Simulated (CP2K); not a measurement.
Consider 2-formylimidazole at its PBE geometry (Å).

```xyz
11

O    -2.8293    1.0547    0.2748
C    -2.0438    0.1233    0.1390
C    -0.5867    0.2361    0.0548
N     0.1617    1.3400    0.0967
C     1.4542    0.9185   -0.0180
C     1.5149   -0.4662   -0.1329
N     0.2158   -0.8867   -0.0855
H    -2.4131   -0.9341    0.0683
H     2.2841    1.6188   -0.0141
H     2.3453   -1.1548   -0.2388
H    -0.1031   -1.8495   -0.1443
```

Method: CP2K XAS_TDP, all-electron GAPW, PBEh(45%), aug-cc-pVDZ, TDA, no relativity.

**Question.** Predict the bright core excitations at the C K edge.

Leading lines: C2 281.63 eV, C3 282.43 eV, C5 282.51 eV and C6 282.24 eV. The leading line of an atom is its first one with 35 % of the strongest within 2.5 eV of its lowest line over the strength cut. 

The first six lines of each atom computed with a strength over 0.0015:

```tsv
atom	energy (eV)	states	strength, one atom
C2 (bonded to C, O and H)	281.63	1	0.0593
	286.38	1	0.0152
	287.32	1	0.0080
	287.59	1	0.0051
	288.36	1	0.0069
	288.48	1	0.0052
C3 (bonded to C and 2 N)	282.43	1	0.0274
	285.23	1	0.0337
	286.77	1	0.0037
	286.97	1	0.0051
	287.14	1	0.0030
	287.49	1	0.0093
C5 (bonded to C, N and H)	282.51	1	0.0513
	283.15	1	0.0052
	285.02	1	0.0059
	285.45	1	0.0047
	286.06	1	0.0024
	286.44	1	0.0033
C6 (bonded to C, N and H)	282.24	1	0.0476
	284.79	1	0.0079
	285.00	1	0.0116
	285.92	1	0.0040
	286.62	1	0.0018
	286.84	1	0.0034
```

Lines are vertical, at one geometry, with no vibrational structure. Without a correction of the core level, line positions, and the gaps between valence and Rydberg lines, follow the share of exact exchange. At this level such K lines come out 3 to 6 eV under measured ones. These values hold no scalar relativity, about 0.1 eV for C 1s. Rydberg lines, and the discretised continuum above threshold, depend on the basis and the box.

The run (CP2K, core-level spectrum, PBEh(45%), all-electron, C4H4N2O, 11 atoms, basis aug-cc-pVDZ) took 99 s on 2 threads of Arm Neoverse V2, shared host.

[Banner, clock and machine lines of the logs are left out without a mark of their own.]

[Logs are printed without paths, hosts, clocks, repeated set-up lines and the standing remarks that a program may print on its own settings, such as how far it seeks lower states.]

[Hosts, paths, dates, database ids (printed as entryN), source tags and the programs' standing remarks are cut or masked in the printed files.]
